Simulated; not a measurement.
## 2H-WS2 3 layers, 2H (AA'): dipole of the cell against applied field, fitted and tested on a withheld row

System: 2H-WS2 3 layers, 2H (AA'), 6 S and 3 W in the cell. Cell as run: a = 3.156, b = 3.156, c = 33.312 Å, angles 90.0, 90.0, 120.0°, 9 atoms. From the study “3-layer 2H-WS2 (2H stacking) in a perpendicular field”.

Method: plane-wave DFT, PBE-D3(BJ), built-in PAW; response to a field along the normal, atoms held. The program's warnings: xc potential rough in thin density. Semilocal functionals give gaps that are too small, and excitons are not included. Spin-orbit coupling is left out, which matters for the bands of elements this heavy.

Computed values, one withheld:

| applied field (V/Å) | dipole of the cell (e·Å) |
| --- | --- |
| -0.4 | -0.2944 |
| -0.3 | -0.2207 |
| -0.2 | -0.1471 |
| -0.1 | ? |
| -0.05 | -0.0368 |
| 0 | 0.0000 |
| 0.05 | 0.0368 |
| 0.1 | 0.0736 |
| 0.2 | 0.1471 |
| 0.3 | 0.2207 |
| 0.4 | 0.2944 |

**Question.** What dipole of the cell should the row at applied field = -0.1 V/Å hold? Fit a suitable law to the other rows.

**Law.** In a weak field the induced dipole is proportional to the field, so the points should lie on a straight line whose intercept is the permanent dipole. In symbols, p = c0 + c1 F, with dipole of the cell in e·Å.

**Fit.** Least squares on 10 rows: the means are 0.01 for F and 0.00736 for the value; the sums about the means are Sxx = 0.594 and Sxy = 0.437084. So c1 = Sxy/Sxx = 0.735832 and c0 = 0.00736 − c1 × 0.01 = 1.6835e-6.

| applied field (V/Å) | computed | fit | computed − fit |
| --- | --- | --- | --- |
| -0.4 | -0.2944 | -0.29433 | -0.00007 |
| -0.3 | -0.2207 | -0.22075 | 0.00005 |
| -0.2 | -0.1471 | -0.14716 | 0.00006 |
| -0.05 | -0.0368 | -0.03679 | -0.00001 |
| 0 | 0.0000 | 0.00000 | 0.00000 |
| 0.05 | 0.0368 | 0.03679 | 0.00001 |
| 0.1 | 0.0736 | 0.07358 | 0.00002 |
| 0.2 | 0.1471 | 0.14717 | -0.00007 |
| 0.3 | 0.2207 | 0.22075 | -0.00005 |
| 0.4 | 0.2944 | 0.29433 | 0.00007 |

The slope, 0.736 e Å²/V, is the response of the cell; times 14.40 eV Å it is a polarisability volume α of 10.6 Å³. Over the cell's area of 8.625 Å², 4πα/A = 15.4 Å, which in a slab model is d (1 − 1/ε).

**Prediction.** At applied field = -0.1 V/Å the law predicts -0.07358 e·Å. The computed value is -0.0736 e·Å, within one unit of its last digit of the prediction. The row lies between fitted rows, so this is an interpolation. The miss is of the size of the rounding of the printed values.

Measured cost of this study's runs, whether or not they are used above (PBE-D3(BJ), WS2, 9 atoms, k-mesh 18×18×1, cutoff 420 eV), all on 4 threads of Intel Xeon at 2.50GHz (Skylake/Cascade Lake), shared host:

| run | runs | wall time |
| --- | --- | --- |
| SCF, bands and DOS | 1 | 47 s |
| SCF and bands | 10 | 51 to 55 s each |

[Hosts, paths, dates, database ids (printed as entryN), source tags and the programs' standing remarks are cut or masked in the printed files.]

[Maps of the electrostatic potential energy from the program leave out the sawtooth potential of an applied field or a dipole correction, so their vacuum need not be flat; planar profiles and work functions include it.]
